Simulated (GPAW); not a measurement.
# Te K ELNES/XANES of zinc-blende (ZnTe)₁₋ₓ(CdTe)ₓ at x = 0.75 from DFT, part 2 of 3

Aim: the Te K edge in zinc-blende (ZnTe)₁₋ₓ(CdTe)ₓ at x = 0.75, one member of a composition series.

GPAW 26.7.0; X-ray absorption from dipole matrix elements to empty bands, plane-wave PAW LDA.

So far. Step 3 (Ground state of the crystal): The mesh shows a gap of 0.52 eV. The excited electron is kept all the same, so that all members of the series, with or without a gap, are treated alike.

**5. Spectrum with XCH, Te atom 2**

The holes are 9.0 Å apart. In GPAW the data set carries the hole's charge, so charge=0 means a charged cell and charge=-1 a neutral one. The excited electron is kept in the cell, where it fills the lowest empty states and screens the hole. After the field has converged, empty bands are computed with the density fixed and the dipole matrix elements are summed.

The absorber has 1 Zn at 2.65 Å and 3 Cd at 2.80 Å (distorted tetrahedral).

File xas.py:

```python
import numpy as np
from ase import Atoms
from ase.parallel import parprint, paropen
from gpaw import GPAW, PW, FermiDirac, Mixer, MixerDif, setup_paths
from gpaw.test import gen
setup_paths.insert(0, '.')
gen('Te', name='fch1s', xcname='LDA', corehole=(1, 0, 1), write_xml=True)
from gpaw.mpi import world
world.barrier()

atoms = Atoms('CdTeZnTeCdTeCdTeCdTeCdTeCdTeZnTe',
    cell=[[0, 6.38675, 6.38675],
     [6.38675, 0, 6.38675],
     [6.38675, 6.38675, 0]],
    scaled_positions=[[0.9995858, 0.9993207, 0.998461],
     [0.1185732, 0.1190305, 0.1397102],
     [0.9998872, 0.0012961, 0.4995852],
     [0.1207426, 0.1206444, 0.619554],
     [0.9993397, 0.4986547, 0.0006729],
     [0.1253779, 0.6236999, 0.1257986],
     [0.0002497, 0.5010012, 0.5027358],
     [0.1339118, 0.6351899, 0.6171954],
     [0.4982858, 0.0002274, 0.9992462],
     [0.6242473, 0.1248421, 0.1253439],
     [0.5014955, 0.9985212, 0.501801],
     [0.6342815, 0.1344555, 0.6165853],
     [0.5014444, 0.5006615, 0.9988516],
     [0.6188772, 0.6201695, 0.1405459],
     [0.4991529, 0.4996074, 0.5002878],
     [0.6203142, 0.6192497, 0.6202287]],
    pbc=True)
atoms.calc = calc = GPAW(legacy_gpaw=True, mode=PW(400, force_complex_dtype=True), xc='LDA', setups={1: 'fch1s'},
    kpts={'size': (3, 3, 3), 'gamma': True}, occupations=FermiDirac(0.04),
    charge=-1, mixer=Mixer(0.1, 5, 50), maxiter=150,
    convergence={'density': 0.0001, 'eigenstates': 1e-6}, txt='scf.txt')
energy = atoms.get_potential_energy() + calc.get_reference_energy()
ef = calc.get_fermi_level()
out = dict(energy=energy, fermi=ef, forces=atoms.get_forces().tolist())
parprint(f'all-electron energy {energy:.4f} eV, Fermi level {ef:.4f} eV')
ev = np.array([[calc.get_eigenvalues(k, s) for k in range(len(calc.get_ibz_k_points()))] for s in range(calc.get_number_of_spins())])
out['homo'], out['lumo'], out['counts'] = ev[ev < ef].max(), ev[ev > ef].min(), sorted(set((ev < ef).sum((0, 2)).tolist()))
out['filled'] = (ev[:, 0] < ef).sum(1).tolist()

from ase.units import Ha
from gpaw.xas import dipole_matrix_elements
nb = int(calc.get_number_of_electrons() / 2) + 265
top, nb = nb, nb + 8 + nb // 12
nscf = calc.fixed_density(kpts={'size': (3, 3, 3), 'gamma': True}, nbands=nb,
    convergence={'bands': top, 'eigenstates': 5e-3}, maxiter=60, txt='nscf.txt')
cell = atoms.cell.array
ops = [cell.T @ U.T @ np.linalg.inv(cell.T) for U in nscf.wfs.kd.symmetry.op_scc]
filled = [72]  # bands filled in the ground state, by spin
E = np.arange(-6, 30, 0.1)
fwhm = np.interp(E, [4, 25], [9.89, 9.89])
Y, X, zero, highest = 0, 0, 1e9, 1e9
for spin in range(nscf.get_number_of_spins()):
    wfs = nscf.wfs
    mine = wfs.bd.get_slice()  # this rank's bands
    A = dipole_matrix_elements(wfs.setups[1])
    eps = np.zeros((wfs.kd.nibzkpts, nb))
    d = np.zeros((3, A.shape[1], wfs.kd.nibzkpts, nb), complex)
    for kpt in wfs.kpt_u:
        if kpt.s == spin and 1 in kpt.P_ani:
            eps[kpt.k, mine] = kpt.eps_n * Ha
            d[:, :, kpt.k, mine] = (kpt.weight * wfs.nspins / 2) ** 0.5 * np.inner(A, kpt.P_ani[1])
    world.sum(eps)
    world.sum(d)
    T = np.einsum('amkn,bmkn->abkn', d, d.conj()).real
    T = sum(np.einsum('ai,ijkn,bj->abkn', R, T, R) for R in ops) / len(ops)
    empty = np.ones_like(eps, bool) & (np.arange(nb) >= filled[spin])
    zero, highest = min(zero, eps[empty].min()), min(highest, eps[:, top - 1].min())
    lines = [(eps, T, empty)] if spin == 0 else lines + [(eps, T, empty)]
for eps, T, empty in lines:
    f = np.einsum('aakn->akn', T).reshape(3, -1)
    x = eps.ravel() - zero
    w = np.interp(x, E, fwhm) / 2.35482
    g = np.exp(-0.5 * ((E[:, None] - x) / w) ** 2) / (w * (2 * np.pi) ** 0.5)
    Y = Y + (f * empty.ravel()) @ g.T
    X = X + (f * ~empty.ravel()) @ g.T
out.update(E=E.round(2).tolist(), xas=Y.tolist(), xes=X.tolist(), zero=zero, valid=highest - zero, nk=len(eps), nb=nb)
for i in range(0, len(E), 10):
    parprint(f'{E[i]:7.2f}', *(f'{v:10.3e}' for v in Y[:, i]))
import json
with paropen('out.json', 'w') as f:
    json.dump(out, f)
```

Command:

```
OMP_NUM_THREADS=1 mpirun -n 4 gpaw python xas.py
```

Numbers of over 12 decimals in the logs are rounded to 6 here.

The program printed:

```text
Input parameters:
  charge: -1
  convergence: {density: 0.0001,
                eigenstates: 1e-06}
  kpts: {gamma: True,
         size: (3, 3, 3)}
  maxiter: 150
  mixer: {backend: pulay,
          beta: 0.1,
          method: separate,
          nmaxold: 5,
          weight: 50}
  mode: {ecut: 400.0,
         force_complex_dtype: True,
         name: pw}
  occupations: {fixmagmom: False,
                name: fermi-dirac,
                width: 0.04}
  setups: {1: fch1s}

Initialize ...

[... PAW data sets ...]

Reference energy: -2455006.402747  # eV

Spin-paired calculation

[... convergence settings ...]
Symmetries present (total): 1
  [... symmetry matrices ...]

27 k-points: 3 x 3 x 3 Monkhorst-Pack grid
14 k-points in the irreducible part of the Brillouin zone
       k-points in crystal coordinates                weights
   0:     0.00000000    0.00000000    0.00000000          1/27
   1:     0.00000000    0.00000000    0.33333333          2/27
   2:     0.00000000    0.33333333   -0.33333333          2/27
   3:     0.00000000    0.33333333    0.00000000          2/27
   4:     0.00000000    0.33333333    0.33333333          2/27
   5:     0.33333333   -0.33333333   -0.33333333          2/27
   6:     0.33333333   -0.33333333    0.00000000          2/27
   7:     0.33333333   -0.33333333    0.33333333          2/27
   8:     0.33333333    0.00000000   -0.33333333          2/27
   9:     0.33333333    0.00000000    0.00000000          2/27
          ...
  13:     0.33333333    0.33333333    0.33333333          2/27

Wave functions: Plane wave expansion
  Cutoff energy: 400.000 eV
  Number of coefficients (min, max): 9409, 9491
  Pulay-stress correction: 0.000000 eV/Ang^3 (de/decut=0.000000)
  Using FFTW library
  Wavefunction extrapolation:
    Improved wavefunction reuse through dual PAW basis

Occupation numbers: Fermi-Dirac:
  width: 0.0400  # eV

Eigensolver
   Davidson(niter=2)

Densities:
  Coarse grid: 42*42*42 grid
  Fine grid: 84*84*84 grid
  Total Charge: 0.000000

Density mixing:
  Method: separate
  Backend: pulay
  Linear mixing parameter: 0.1
  old densities: 5
  Width of damping distribution: 1.1
  Damping of long wavelength oscillations: 50

[... Hamiltonian set-up ...]
Number of atoms: 16
Number of atomic orbitals: 104
Number of bands in calculation: 91
Number of valence electrons: 145
Bands to converge: occupied

... initialized

Initializing position-dependent things.

Density initialized from atomic densities
Creating initial wave functions:
  91 bands from LCAO basis set

                                         Cd

              Cd             Cd

                          Te   Cd
                ZTe
                      Zn
                   Te

         Te            CdTe

               Te
                    Cd
                 Te

       Te

Atomic positions and initial magnetic moments

Positions:
   0 Cd    12.759332   12.761025   12.766516    ( 0.0000,  0.0000,  0.0000)
   1 Te     1.652512    1.649592    1.517515    ( 0.0000,  0.0000,  0.0000)
   2 Zn     3.199004    9.576755    6.394307    ( 0.0000,  0.0000,  0.0000)
   3 Te     4.727462    4.728089    1.541678    ( 0.0000,  0.0000,  0.0000)
   4 Cd     3.189081    6.386830    9.567316    ( 0.0000,  0.0000,  0.0000)
   5 Te     4.786860    1.604202    4.784173    ( 0.0000,  0.0000,  0.0000)
   6 Cd     6.410617    3.212443    3.201364    ( 0.0000,  0.0000,  0.0000)
[...]
13 Te     4.858499    4.850245    7.913482    ( 0.0000,  0.0000,  0.0000)
  14 Zn     6.386081    6.383178    6.378832    ( 0.0000,  0.0000,  0.0000)
  15 Te     7.916239    7.923037    7.916785    ( 0.0000,  0.0000,  0.0000)

Unit cell:
           periodic     x           y           z      points  spacing
  1. axis:    yes    0.000000    6.386750    6.386750    42     0.1756
  2. axis:    yes    6.386750    0.000000    6.386750    42     0.1756
  3. axis:    yes    6.386750    6.386750    0.000000    42     0.1756

  Lengths:   9.032228   9.032228   9.032228
  Angles:   60.000000  60.000000  60.000000

Effective grid spacing dv^(1/3) = 0.1916

iter:   1   -61.956968
iter:   2   -60.702048   -0.78  -1.28
iter:   3   -58.712547   -1.22  -1.34
iter:   4   -58.697630   -2.55  -1.58
iter:   5   -58.666360c  -2.50  -1.60
iter:   6   -58.592663   -2.58  -2.06
iter:   7   -58.585884   -3.40  -2.44
iter:   8   -58.583652c  -4.13  -2.75
iter:   9   -58.583154c  -4.96  -3.11
iter:  10   -58.583135c  -5.42  -3.37
iter:  11   -58.583135c  -5.70  -3.48
iter:  12   -58.583124c  -6.35c -3.69
iter:  13   -58.583116c  -6.41c -3.87
iter:  14   -58.583106c  -7.12c -4.12c

Converged after 14 iterations.

Dipole moment: (-34.185775, -34.282710, -37.620448) |e|*Ang

Energy contributions relative to reference atoms: (reference = -2455006.402747)

Kinetic:       +139.764506
Potential:     -130.459773
External:        +0.000000
XC:             -69.596230
Entropy (-ST):   -0.011936
Local:           +1.714359
SIC:             +0.000000
--------------------------
Free energy:    -58.589074
Extrapolated:   -58.583106

Showing only first 2 kpts
 Kpt  Band  Eigenvalues  Occupancy
  0    70      3.49307    2.00000
  0    71      3.50409    2.00000
  0    72      3.88502    2.00000
  0    73      4.92926    1.99228

  1    70      3.22966    2.00000
  1    71      3.27215    2.00000
  1    72      4.97314    1.97706
[...]
Fermi level: 5.15140

No gap
No difference between direct/indirect transitions

Forces in eV/Ang:
  0 Cd   -0.44275   -0.42942   -0.32001
  1 Te    0.06471    0.06656   -0.07048
  2 Zn    0.45361    0.46236   -0.50166
  3 Te   -0.02955   -0.02140    0.08343
  4 Cd    0.34925   -0.50401    0.43927
  5 Te    0.01289    0.06379   -0.00239
  6 Cd    0.06209    0.04511   -0.05356
[...]
13 Te   -0.00858    0.01264   -0.03525
 14 Zn    0.05628    0.05315   -0.05840
 15 Te   -0.01887   -0.01122    0.01342
Scalar-relativistic atomic LDA calculation for Te (Tellurium, Z=52)
Core hole in 1s state (1s occupation: 1.0)
750 radial gridpoints.
|------------------------------------------------|
|------------------------------------------------|
[... the atom generator's iteration count ...]

Energy contributions:
-------------------------
Kinetic:    +5831.321357
XC:          -153.513662
Potential: -11291.352197
-------------------------
Total:      -5613.544503

state      eigenvalue         ekin         rmax
-----------------------------------------------
1s^1.0 : -1185.210848  1493.397688        0.018
2s^2.0 :  -184.998891   318.100813        0.100
2p^6.0 :  -168.074627   302.795167        0.080
3s^2.0 :   -37.640471    92.789286        0.288
3p^6.0 :   -31.872313    86.742867        0.280
3d^10.0:   -22.685311    79.709545        0.231
4s^2.0 :    -6.878637    26.496093        0.685
4p^6.0 :    -5.026799    23.022209        0.715
4d^10.0:    -2.212504    16.857816        0.777
5s^2.0 :    -0.963070     4.683437        1.695
5p^4.0 :    -0.571806     3.187339        1.973
-----------------------------------------------
(units: Bohr and Hartree)

Generating PAW setup
Kinetic energy of the core from tauc = 5969.273166888248
Cutoffs:
rc(s)=2.230
rc(p)=2.260
rc(d)=2.340
rc(vbar)=2.160
rc(comp)=2.160
rc(nct)=2.340

Kinetic energy of the core states: 5809.205126
Charge: 1.0
Core electrons: 45.0
Valence electrons: 6.0
Pseudo-core charge: 1.309408
Shape function alpha=2.143
Pseudo-electron charge 8.249732
state    eigenvalue         norm
--------------------------------
5s(2) :    -0.963070     1.337789
*s    :     0.036930
5p(4) :    -0.571806     1.066187
*p    :     0.428194
*d    :     0.000000
--------------------------------

Diagonalizing with gridspacing h=0.050

state   all-electron     PAW
-------------------------------
5s:      -0.963070    -0.968339
5p:      -0.571806    -0.574561
*d:                   -0.150635
*f:                   -0.022715
-------------------------------
all-electron energy -2455064.9859 eV, Fermi level 5.1514 eV
[...]
27.00  1.226e-08  1.226e-08  1.230e-08
  28.00  1.218e-08  1.218e-08  1.224e-08
  29.00  1.197e-08  1.197e-08  1.206e-08
```

The job ended after 9.7 min (4 MPI ranks of Arm Neoverse V1, shared host; peak memory 0.88 GiB).

The Te K spectrum, Te atom 2, excited-electron core hole (neutral cell) (energy from the bottom of the conduction band, which holds the excited electron; intensity scaled to a mean of 1 over the first 20 eV):

```
E (eV)  intensity
 -2.00       0.34
 -1.25       0.42
 -0.50       0.51
  0.25       0.60
  1.00       0.70
  1.75       0.79
  2.50       0.88
  3.25       0.96
  4.00       1.02
  4.75       1.07
  5.50       1.10
  6.25       1.12
  7.00       1.13
  7.75       1.12
  8.50       1.11
  9.25       1.09
 10.00       1.07
 10.75       1.04
 11.50       1.03
 12.25       1.01
 13.00       1.00
 13.75       0.99
 14.50       0.99
 15.25       0.99
 16.00       1.00
 16.75       1.01
 17.50       1.01
 18.25       1.02
 19.00       1.02
 19.75       1.02
 20.50       1.02
 21.25       1.02
 22.00       1.01
 22.75       1.01
 23.50       1.01
 24.25       1.01
 25.00       1.01
 25.75       1.01
 26.50       1.01
 27.25       1.01
 28.00       1.00
 28.75       0.99
 29.50       0.97
```

Main maxima below 24 eV (height): 7.0 eV (1.13) and 19.8 eV (1.02). A K edge sees empty p states on the absorber.

The energy difference (zero at 31877 eV) isn't read as a photon energy: for so heavy an absorber the terms left out (the hole's spin, the functional's error) amount to tens of eV or more.

**6. Cell without a hole, the energy reference**

The absorbing element, whose data set is made anew, changes for the next run, so it gets a reference energy of its own.

File scf.py:

```python
import numpy as np
from ase import Atoms
from ase.parallel import parprint, paropen
from gpaw import GPAW, PW, FermiDirac, Mixer, MixerDif, setup_paths
from gpaw.test import gen
setup_paths.insert(0, '.')
gen('Zn', name='nch1s', xcname='LDA', corehole=(1, 0, 0), write_xml=True)
from gpaw.mpi import world
world.barrier()

atoms = Atoms('CdTeZnTeCdTeCdTeCdTeCdTeCdTeZnTe',
    cell=[[0, 6.38675, 6.38675],
     [6.38675, 0, 6.38675],
     [6.38675, 6.38675, 0]],
    scaled_positions=[[0.9995858, 0.9993207, 0.998461],
     [0.1185732, 0.1190305, 0.1397102],
     [0.9998872, 0.0012961, 0.4995852],
     [0.1207426, 0.1206444, 0.619554],
     [0.9993397, 0.4986547, 0.0006729],
     [0.1253779, 0.6236999, 0.1257986],
     [0.0002497, 0.5010012, 0.5027358],
     [0.1339118, 0.6351899, 0.6171954],
     [0.4982858, 0.0002274, 0.9992462],
     [0.6242473, 0.1248421, 0.1253439],
     [0.5014955, 0.9985212, 0.501801],
     [0.6342815, 0.1344555, 0.6165853],
     [0.5014444, 0.5006615, 0.9988516],
     [0.6188772, 0.6201695, 0.1405459],
     [0.4991529, 0.4996074, 0.5002878],
     [0.6203142, 0.6192497, 0.6202287]],
    pbc=True)
atoms.calc = calc = GPAW(legacy_gpaw=True, mode=PW(400, force_complex_dtype=True), xc='LDA', setups={14: 'nch1s'},
    kpts={'size': (3, 3, 3), 'gamma': True}, occupations=FermiDirac(0.02),
    charge=0, mixer=Mixer(0.1, 5, 50), maxiter=150,
    convergence={'density': 0.0001, 'eigenstates': 1e-6}, txt='scf.txt')
energy = atoms.get_potential_energy() + calc.get_reference_energy()
ef = calc.get_fermi_level()
out = dict(energy=energy, fermi=ef, forces=atoms.get_forces().tolist())
parprint(f'all-electron energy {energy:.4f} eV, Fermi level {ef:.4f} eV')
ev = np.array([[calc.get_eigenvalues(k, s) for k in range(len(calc.get_ibz_k_points()))] for s in range(calc.get_number_of_spins())])
out['homo'], out['lumo'], out['counts'] = ev[ev < ef].max(), ev[ev > ef].min(), sorted(set((ev < ef).sum((0, 2)).tolist()))
out['filled'] = (ev[:, 0] < ef).sum(1).tolist()
import json
with paropen('out.json', 'w') as f:
    json.dump(out, f)
```

Command:

```
OMP_NUM_THREADS=1 mpirun -n 4 gpaw python scf.py
```

The program printed:

```text
Input parameters:
  convergence: {density: 0.0001,
                eigenstates: 1e-06}
  kpts: {gamma: True,
         size: (3, 3, 3)}
  maxiter: 150
  mixer: {backend: pulay,
          beta: 0.1,
          method: separate,
          nmaxold: 5,
          weight: 50}
  mode: {ecut: 400.0,
         force_complex_dtype: True,
         name: pw}
  occupations: {fixmagmom: False,
                name: fermi-dirac,
[...]
*s    :     0.771506
4p(0) :    -0.045217     1.008310
*p    :     0.954783
3d(10):    -0.383140     0.154691
*d    :     0.616860
--------------------------------

Diagonalizing with gridspacing h=0.050

state   all-electron     PAW
-------------------------------
4s:      -0.228494    -0.228671
4p:      -0.045217    -0.045275
3d:      -0.383140    -0.383726
*f:                    0.072913
-------------------------------
all-electron energy -2486941.7192 eV, Fermi level 3.7953 eV
[key lines of the parts left out:]
Converged after 13 iterations.
Dipole moment: (-33.287719, -33.382609, -36.676956) |e|*Ang
Free energy:    -50.146737
Fermi level: 3.79529
```

Wall time 1.8 min (4 MPI ranks); peak memory 0.42 GiB.

Reference energy: -2486941.719 eV with the cores included.

(Continued in part 3 of 3.)

[Banner, clock and machine lines of the logs are left out without a mark of their own.]

[Logs are printed without paths, hosts, clocks, repeated set-up lines and the standing remarks that a program may print on its own settings, such as how far it seeks lower states.]

[Hosts, paths, dates, database ids (printed as entryN), source tags and the programs' standing remarks are cut or masked in the printed files.]

[Lists of maxima count a maximum above −3 eV only where it reaches 4 % of the highest in the window and stands out from its surroundings by 2 % of it (1.5 % where it reaches 55 %); shoulders and weaker maxima are passed over, and of the rest the first, up to two pre-edge ones and the few strongest are named.]
